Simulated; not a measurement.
**Simulated STM of Pt(100)-(2x1)-Li, hollow site**

Wanted: filled- and empty-state images of Pt(100)-(2x1)-Li, hollow site.

Method: plane-wave DFT, PBE-D3(BJ), built-in PAW, in the first sound run; inputs show where later runs differ.

This is a report of a sequence of runs, with most program output left out.

## (1) Set-up

The cell holds 9 atoms: 8 Pt and 1 Li. Its edges and angles: a = 5.544 Å, b = 2.772 Å, c = 24.726 Å, α = 90.0°, β = 90.0°, γ = 90.0°. Vacuum lies along c.

## (2) Relaxation

The structure is relaxed first, because levels and dipoles at a surface follow the positions of the outer atoms.

Contents of input.yaml:

```yaml
crystal:
  lattice:
    - [5.5437171645, 0.0, 0.0]
    - [0.0, 2.7718585823, 0.0]
    - [0.0, 0.0, 24.725747545]
  atoms:
    - { symbol: Pt, position: [0.25, 0.5, 0.3437712039] }
    - { symbol: Pt, position: [0.75, 0.5, 0.3437712039] }
    - { symbol: Pt, position: [0.0, 0.0, 0.4230407991] }
    - { symbol: Pt, position: [0.5, 0.0, 0.4230407991] }
    - { symbol: Pt, position: [0.25, 0.5, 0.5023103944] }
    - { symbol: Pt, position: [0.75, 0.5, 0.5023103944] }
    - { symbol: Pt, position: [0.0, 0.0, 0.5815799896] }
    - { symbol: Pt, position: [0.5, 0.0, 0.5815799896] }
    - { symbol: Li, position: [0.25, 0.5, 0.6562287961] }
kpoints:
  mp_grid: { grid: [5, 10, 1] }
hamiltonian:
  xc: pbe
  dispersion: d3bj
scf:
  occupations: { method: fermi_dirac, width: 0.1 }
  convergence: { dr2_threshold: 1.0e-08 }
efield:
  axis: 3
  dipole_correction: true
  ramp_position: 0.97
  ramp_width: 0.06
relax:
  f_tol: 0.015
  max_steps: 90
  constraints: [{ sites: [0, 1, 2, 3] }]
output:
  write_potential: true
  write_density: true
  volumetric_format: npy
```

Run with:

```bash
dft run input.yaml --threads 4 --pin off --max-ram 6144MiB --backend cpu --events-out ev --progress --plain --runs-dir out
```

It took 64 s on 4 threads of Arm Neoverse V2, shared host; peak memory 1.2 GiB; 4.2 min of CPU time.

The steps of the relaxation:

```csv
step,energy less that of the first step (eV),largest force component (eV/Å)
1,0.0000,0.7214
2,-0.0847,0.2190
3,-0.0948,0.0418
4,-0.0953,0.0065
```

The run keeps the 4 symmetry operations that it works with, so distortions that break them were not tested.

The atoms that moved most (Å):

```csv
atom,dx,dy,dz,length
Li9,0.000,0.000,-0.187,0.187
Pt8,0.029,0.000,0.044,0.052
Pt7,-0.029,0.000,0.044,0.052
Pt5,0.000,0.000,0.035,0.035
```

This step gave:

```
energy at zero smearing        : -100391.5110 eV
work function, upper face      : 2.795 eV
work function, lower face      : 5.634 eV
dipole along the normal        : 0.2412 e·Å
step between the vacuum levels : -2.840 eV
```

The relaxation took 4 steps and lowered the energy by 0.095 eV; the largest force on the free atoms ends at 0.0065 eV/Å.

The work function of the upper face is 2.79 eV.

## (3) Band densities for the images

This step: plane-wave DFT, PBE-D3(BJ), built-in PAW; Tersoff-Hamann images.

In the Tersoff-Hamann model the current follows the density of the states between the Fermi level and the bias, at the tip's place. That density is a faint tail, so the mesh is dense, empty bands are added and converged tightly, and narrow windows give the spectrum.

Contents of input.yaml:

```yaml
crystal:
  lattice:
    - [5.5437171645, 0.0, 0.0]
    - [0.0, 2.7718585823, 0.0]
    - [0.0, 0.0, 24.725747545]
  atoms:
    - { symbol: Pt, position: [0.25, 0.5, 0.3437712039] }
    - { symbol: Pt, position: [0.75, 0.5, 0.3437712039] }
    - { symbol: Pt, position: [0.0, 0.0, 0.4230407991] }
    - { symbol: Pt, position: [0.5, 0.0, 0.4230407991] }
    - { symbol: Pt, position: [0.25, 0.5, 0.5037380581] }
    - { symbol: Pt, position: [0.75, 0.5, 0.5024485716] }
    - { symbol: Pt, position: [-0.0051540369, 0.0, 0.5833579489] }
    - { symbol: Pt, position: [0.5051540369, 0.0, 0.5833579489] }
    - { symbol: Li, position: [0.25, 0.5, 0.6486464289] }
kpoints:
  mp_grid: { grid: [12, 22, 1] }
hamiltonian:
  xc: pbe
  dispersion: d3bj
scf:
  occupations: { method: fermi_dirac, width: 0.05 }
  convergence: { dr2_threshold: 1.0e-09 }
  n_extra_bands: 20
efield:
  axis: 3
  dipole_correction: true
  ramp_position: 0.97
  ramp_width: 0.06
output:
  band_densities:
    - { e_range: [-0.3, 0] }
    - { e_range: [-1.0, 0] }
    - { e_range: [-2.0, 0] }
    - { e_range: [0, 0.3] }
    - { e_range: [0, 1.0] }
    - { e_range: [0, 2.0] }
    - { e_range: [-2.0, -1.8] }
    - { e_range: [-1.8, -1.6] }
    - { e_range: [-1.6, -1.4] }
    - { e_range: [-1.4, -1.2] }
    - { e_range: [-1.2, -1.0] }
    - { e_range: [-1.0, -0.8] }
    - { e_range: [-0.8, -0.6] }
    - { e_range: [-0.6, -0.4] }
    - { e_range: [-0.4, -0.2] }
    - { e_range: [-0.2, 0.0] }
    - { e_range: [0.0, 0.2] }
    - { e_range: [0.2, 0.4] }
    - { e_range: [0.4, 0.6] }
    - { e_range: [0.6, 0.8] }
    - { e_range: [0.8, 1.0] }
    - { e_range: [1.0, 1.2] }
    - { e_range: [1.2, 1.4] }
    - { e_range: [1.4, 1.6] }
    - { e_range: [1.6, 1.8] }
    - { e_range: [1.8, 2.0] }
  band_residual_tolerance: 0.0001
  dos: { projected: true, e_range: [-5, 4] }
  write_potential: true
  write_density: true
  volumetric_format: npy
```

The job ended after 2.1 min (4 threads; peak memory 3.1 GiB; 8.2 min of CPU time).

This step gave:

```
energy at zero smearing        : -100391.5243 eV
work function, upper face      : 2.836 eV
work function, lower face      : 5.665 eV
dipole along the normal        : 0.2402 e·Å
decay constant at -0.3 V       : 0.8791 Å⁻¹
decay constant at -1 V         : 0.9207 Å⁻¹
decay constant at -2 V         : 0.9739 Å⁻¹
decay constant at +0.3 V       : 0.8517 Å⁻¹
decay constant at +1 V         : 0.7611 Å⁻¹
step between the vacuum levels : -2.829 eV
```

Tip height over the top atom over a1 and a2. Constant current at the density 5.942e-04 e/Å^3, sample bias +1 V.

Ten even steps from '_' (1.90 Å) to '@' (2.79 Å):
```
**##%%@@@@@@@@@@%%##**++--::..__..::--++
**##%%@@@@@@@@@@%%##**++--::..__..::--++
**##%%@@@@@@@@@@%%##**++--::..__..::--++
**##%%@@@@@@@@@@%%##**++--::______::--++
**##%%@@@@@@@@@@%%##**++--::______::--++
**##%%@@@@@@@@@@%%##**++--..______..--++
**##%%@@@@@@@@@@%%##**++--..______..--++
**##%%@@@@@@@@@@%%##**==--..______..--==
**##%%@@@@@@@@@@%%##**==--..______..--==
**##%%@@@@@@@@@@%%##**==--..______..--==
**##%%@@@@@@@@@@%%##**==--..______..--==
**##%%@@@@@@@@@@%%##**==--..______..--==
**##%%@@@@@@@@@@%%##**++--..______..--++
**##%%@@@@@@@@@@%%##**++--..______..--++
**##%%@@@@@@@@@@%%##**++--::______::--++
**##%%@@@@@@@@@@%%##**++--::______::--++
**##%%@@@@@@@@@@%%##**++--::..__..::--++
**##%%@@@@@@@@@@%%##**++--::..__..::--++
**##%%@@@@@@@@@@%%##**++--::..__..::--++
**##%%@@@@@@@@@@%%##**++--::..__..::--++
```
Columns: a1 from 0 to 0.95; rows upwards: a2 from 0 to 0.95.

Tip height over the top atom over a1 and a2. Constant current at the density 6.585e-05 e/Å^3, sample bias +1 V.

Ten even steps from '0' (3.75 Å) to '9' (4.17 Å):
```
57899999875421000124
57899999875421000124
57899999875421000124
57899999875421000124
57899999875421000124
57899999875421000124
57899999875421000124
57899999875421000124
57899999875421000124
57899999875421000124
57899999875421000124
57899999875421000124
57899999875421000124
57899999875421000124
57899999875421000124
57899999875421000124
57899999875421000124
57899999875421000124
57899999875421000124
57899999875421000124
```
Columns: a1 from 0 to 0.95; rows upwards: a2 from 0 to 0.95.

Tip height over the top atom over a1 and a2. Constant current at the density 2.476e-04 e/Å^3, sample bias -1 V.

Values in Å, 12 rows by 16 columns, each cell a mean:
```
2.53 2.61 2.66 2.70 2.71 2.69 2.66 2.60 2.50 2.40 2.30 2.21 2.18 2.23 2.32 2.42
2.53 2.60 2.66 2.69 2.70 2.69 2.65 2.59 2.50 2.40 2.29 2.21 2.17 2.22 2.31 2.42
2.52 2.59 2.65 2.68 2.69 2.68 2.64 2.58 2.49 2.39 2.28 2.20 2.16 2.21 2.30 2.41
2.51 2.58 2.64 2.67 2.68 2.66 2.63 2.57 2.48 2.38 2.27 2.18 2.15 2.19 2.29 2.39
2.50 2.57 2.63 2.66 2.67 2.65 2.62 2.56 2.47 2.37 2.26 2.17 2.14 2.18 2.28 2.39
2.49 2.57 2.62 2.65 2.66 2.65 2.61 2.56 2.46 2.36 2.26 2.17 2.13 2.18 2.27 2.38
2.50 2.57 2.62 2.66 2.67 2.65 2.62 2.56 2.47 2.37 2.26 2.17 2.13 2.18 2.28 2.38
2.50 2.58 2.63 2.66 2.67 2.66 2.62 2.57 2.47 2.37 2.27 2.18 2.14 2.19 2.28 2.39
2.51 2.59 2.64 2.67 2.68 2.67 2.63 2.58 2.48 2.38 2.28 2.19 2.15 2.20 2.30 2.40
2.52 2.60 2.65 2.69 2.70 2.68 2.65 2.59 2.49 2.40 2.29 2.20 2.17 2.22 2.31 2.41
2.53 2.61 2.66 2.69 2.71 2.69 2.65 2.60 2.50 2.40 2.30 2.21 2.18 2.23 2.32 2.42
2.54 2.61 2.67 2.70 2.71 2.69 2.66 2.60 2.51 2.41 2.30 2.22 2.18 2.23 2.32 2.42
```
Columns: a1 from 0 to 0.95; rows upwards: a2 from 0 to 0.95.

Tip height over the top atom over a1 and a2. Constant current at the density 1.660e-05 e/Å^3, sample bias -1 V.

Values in Å, 12 rows by 16 columns, each cell a mean:
```
4.01 4.06 4.10 4.12 4.13 4.12 4.09 4.05 3.99 3.94 3.88 3.84 3.83 3.85 3.89 3.94
4.01 4.06 4.09 4.12 4.13 4.12 4.09 4.05 3.99 3.93 3.88 3.84 3.82 3.85 3.89 3.94
4.01 4.06 4.09 4.12 4.12 4.11 4.09 4.05 3.99 3.93 3.88 3.84 3.82 3.84 3.89 3.94
4.01 4.05 4.09 4.11 4.12 4.11 4.09 4.05 3.99 3.93 3.88 3.84 3.82 3.84 3.88 3.94
4.00 4.05 4.09 4.11 4.12 4.11 4.08 4.05 3.99 3.93 3.88 3.84 3.82 3.84 3.88 3.94
4.00 4.05 4.09 4.11 4.12 4.11 4.08 4.04 3.98 3.93 3.88 3.84 3.82 3.84 3.88 3.94
4.00 4.05 4.09 4.11 4.12 4.11 4.08 4.04 3.98 3.93 3.88 3.84 3.82 3.84 3.88 3.94
4.00 4.05 4.09 4.11 4.12 4.11 4.09 4.05 3.99 3.93 3.88 3.84 3.82 3.84 3.88 3.94
4.01 4.06 4.09 4.12 4.12 4.11 4.09 4.05 3.99 3.93 3.88 3.84 3.82 3.84 3.89 3.94
4.01 4.06 4.09 4.12 4.13 4.11 4.09 4.05 3.99 3.93 3.88 3.84 3.82 3.84 3.89 3.94
4.01 4.06 4.10 4.12 4.13 4.12 4.09 4.05 3.99 3.93 3.88 3.84 3.83 3.85 3.89 3.94
4.01 4.06 4.10 4.12 4.13 4.12 4.09 4.05 3.99 3.94 3.88 3.84 3.83 3.85 3.89 3.95
```
Columns: a1 from 0 to 0.95; rows upwards: a2 from 0 to 0.95.

Density over a1 and a2. Constant height 4 Å over the top atom, sample bias -0.3 V.

Values in units of 1e-5 e/Å³, 12 rows by 16 columns, each cell a mean:
```
0.9 1.0 1.1 1.1 1.1 1.1 1.0 1.0 0.9 0.8 0.7 0.7 0.6 0.7 0.7 0.8
0.9 1.0 1.1 1.1 1.1 1.1 1.0 1.0 0.9 0.8 0.7 0.7 0.6 0.7 0.7 0.8
0.9 1.0 1.1 1.1 1.1 1.1 1.0 1.0 0.9 0.8 0.7 0.7 0.6 0.7 0.7 0.8
0.9 1.0 1.1 1.1 1.1 1.1 1.0 1.0 0.9 0.8 0.7 0.7 0.6 0.7 0.7 0.8
0.9 1.0 1.0 1.1 1.1 1.1 1.0 1.0 0.9 0.8 0.7 0.7 0.6 0.7 0.7 0.8
0.9 1.0 1.0 1.1 1.1 1.1 1.0 1.0 0.9 0.8 0.7 0.7 0.6 0.7 0.7 0.8
0.9 1.0 1.0 1.1 1.1 1.1 1.0 1.0 0.9 0.8 0.7 0.7 0.6 0.7 0.7 0.8
0.9 1.0 1.0 1.1 1.1 1.1 1.0 1.0 0.9 0.8 0.7 0.7 0.6 0.7 0.7 0.8
0.9 1.0 1.1 1.1 1.1 1.1 1.0 1.0 0.9 0.8 0.7 0.7 0.6 0.7 0.7 0.8
0.9 1.0 1.1 1.1 1.1 1.1 1.0 1.0 0.9 0.8 0.7 0.7 0.6 0.7 0.7 0.8
0.9 1.0 1.1 1.1 1.1 1.1 1.0 1.0 0.9 0.8 0.7 0.7 0.6 0.7 0.7 0.8
0.9 1.0 1.1 1.1 1.1 1.1 1.0 1.0 0.9 0.8 0.7 0.7 0.6 0.7 0.7 0.8
```
Columns: a1 from 0 to 0.95; rows upwards: a2 from 0 to 0.95.

Table of local density of states 4 A over the top atom by energy, zero at the Fermi level; values in e/(Å³ eV):

```csv
energy (eV),mean over the cell,over Li (atom 9),over Pt (atom 7)
-1.90,7.2e-6,8.6e-6,7.2e-6
-1.70,3.5e-6,4.0e-6,3.6e-6
-1.50,8.5e-6,1.0e-5,8.7e-6
-1.30,8.5e-6,1.1e-5,8.6e-6
-1.10,7.9e-6,9.5e-6,8.1e-6
-0.90,6.0e-6,7.3e-6,6.3e-6
-0.70,1.3e-5,1.7e-5,1.3e-5
-0.50,1.1e-5,1.4e-5,1.1e-5
-0.30,2.7e-5,3.3e-5,2.7e-5
-0.10,2.6e-5,3.3e-5,2.6e-5
0.10,1.7e-5,2.2e-5,1.7e-5
0.30,3.9e-5,4.8e-5,3.9e-5
0.50,7.5e-5,9.5e-5,7.5e-5
0.70,1.2e-4,1.5e-4,1.2e-4
0.90,8.1e-5,1.1e-4,8.1e-5
1.10,2.8e-4,3.7e-4,2.8e-4
1.30,1.4e-4,1.8e-4,1.4e-4
1.50,9.9e-4,0.00131,9.8e-4
1.70,0.00116,0.00164,0.00115
1.90,0.00127,0.00168,0.00126
```

States from -2 to 0 eV. Planar mean of the window's density against height over the top atom:

```csv
height over the top atom (Å),planar mean of the window's density (e/Å³)
1.50,0.00276
1.75,0.00175
2.00,0.00110
2.25,6.9e-4
2.50,4.3e-4
2.75,2.7e-4
3.00,1.6e-4
3.25,1.0e-4
3.50,6.3e-5
3.75,3.9e-5
4.00,2.4e-5
4.25,1.5e-5
4.50,8.9e-6
4.75,5.5e-6
5.00,3.4e-6
5.25,2.1e-6
5.50,1.3e-6
5.75,7.7e-7
6.00,4.7e-7
6.25,2.9e-7
6.50,1.8e-7
6.75,1.1e-7
7.00,6.7e-8
```

Projected DOS per atom over height of the atomic layer and energy from the Fermi level. Layers: Pt2 Pt2 Pt2 Pt2 Li from below.

Ten even steps from '0' (0.01 states/eV) to '9' (2.41 states/eV), each cell a mean:
```
00000
00000
00010
00001
01001
00101
10101
11110
21110
77750
66650
96570
84570
84690
85570
94590
52280
89880
56660
56650
45550
34440
```
Columns: height of the atomic layer (Å) from 8.5 to 16.0 (not evenly spaced); rows upwards: energy from the Fermi level (eV) from -4.97 to 3.92.

Band density in the ca plane at fractional y = 0.500, with atoms of Pt and Li within 0.2 Å of it.

Values in Å⁻³, 8 rows by 16 columns, each cell a mean:
```
0.02 0.03 0.01 0.00 0.02 0.05 0.01 0.00 0.00 0.00 0.00 0.00 0.00 0.00 0.00 0.00
0.06 0.14 0.03 0.00 0.07 0.17 0.03 0.00 0.00 0.00 0.00 0.00 0.00 0.00 0.00 0.00
0.05 0.11 0.02 0.00 0.06 0.15 0.02 0.00 0.00 0.00 0.00 0.00 0.00 0.00 0.00 0.00
0.01 0.01 0.00 0.00 0.01 0.02 0.00 0.00 0.00 0.00 0.00 0.00 0.00 0.00 0.00 0.00
0.02 0.03 0.01 0.00 0.02 0.06 0.01 0.00 0.00 0.00 0.00 0.00 0.00 0.00 0.00 0.00
0.06 0.14 0.03 0.00 0.06 0.19 0.03 0.00 0.00 0.00 0.00 0.00 0.00 0.00 0.00 0.00
0.05 0.11 0.02 0.00 0.06 0.17 0.03 0.00 0.00 0.00 0.00 0.00 0.00 0.00 0.00 0.00
0.01 0.01 0.00 0.00 0.01 0.02 0.00 0.00 0.00 0.00 0.00 0.00 0.00 0.00 0.00 0.00
```
Columns run along c (16.0 Å, from fractional 0.29 to 0.94 of the cell), rows up along a (5.5 Å). Atoms in or near the plane, at fractional coordinates: Pt at (0.34, 0.25), Pt at (0.34, 0.75), Pt at (0.50, 0.25), Pt at (0.50, 0.75), Li at (0.65, 0.25).

Band density in the ca plane at fractional y = 0.500, with atoms of Pt and Li within 0.2 Å of it.

Ten steps, logarithmic in the rise over the least value, from '0' (0.00 Å⁻³) to '9' (0.74 Å⁻³), each cell a mean:
```
34444311222123443212232211000000000000000000
46777641111246776322222211000000000000000000
57999963001368887521111110000000000000000000
68999973000379998631111100000000000000000000
57889963001368887521111110000000000000000000
46777641121246776322222211000000000000000000
34444311222123443212232211000000000000000000
23333211222112332112222221100000000000000000
35565421221135664212222221100000000000000000
57888852111257887421122111000000000000000000
58999973000378988631111121000000000000000000
58999973000378988631111121000000000000000000
46888752111257887421122111000000000000000000
34565421221135664212222221100000000000000000
23332211222112332112222221100000000000000000
```
Columns run along c (16.0 Å, from fractional 0.29 to 0.94 of the cell), rows up along a (5.5 Å). Atoms in or near the plane, at fractional coordinates: Pt at (0.34, 0.25), Pt at (0.34, 0.75), Pt at (0.50, 0.25), Pt at (0.50, 0.75), Li at (0.65, 0.25).

Band density in the ca plane at fractional y = 0.500, with atoms of Pt and Li within 0.2 Å of it.

Ten steps, logarithmic in the rise over the least value, from '0' (0.0 Å⁻³) to '9' (1.4 Å⁻³), each cell a mean:
```
34454321222123443223333321100000000000000000
46777642122246775322333221000000000000000000
57999963111478887532222211000000000000000000
58999974101479998631122111000000000000000000
57889863111468887532222211000000000000000000
45777642122246775322333221000000000000000000
34454311222123443223333321100000000000000000
23443211232112332123333322100000000000000000
35666431222235664222333321100000000000000000
46888852111357887422222221100000000000000000
58999974101478888631111121000000000000000000
58999974101478888631111121000000000000000000
46888752111357886422222221100000000000000000
35566431222235664222333321100000000000000000
23443211232112332123333322100000000000000000
```
Columns run along c (16.0 Å, from fractional 0.29 to 0.94 of the cell), rows up along a (5.5 Å). Atoms in or near the plane, at fractional coordinates: Pt at (0.34, 0.25), Pt at (0.34, 0.75), Pt at (0.50, 0.25), Pt at (0.50, 0.75), Li at (0.65, 0.25).

By hand: a state at energy E under a flat barrier decays with κ = 0.512 √(barrier in eV) Å⁻¹. For the window at +0.3 V the mean barrier is 2.84 − (+0.15) = 2.69 eV, so κ = 0.84 Å⁻¹ for states at the zone centre; the fit gives 0.85 Å⁻¹. The two agree.

Over the biases and setpoints the corrugation runs from 0.28 to 0.88 Å.

(Part 1 of 2 ends here.)

[Logs are printed without paths, hosts, clocks, repeated set-up lines and the standing remarks that a program may print on its own settings, such as how far it seeks lower states.]

[Hosts, paths, dates, database ids (printed as entryN), source tags and the programs' standing remarks are cut or masked in the printed files.]
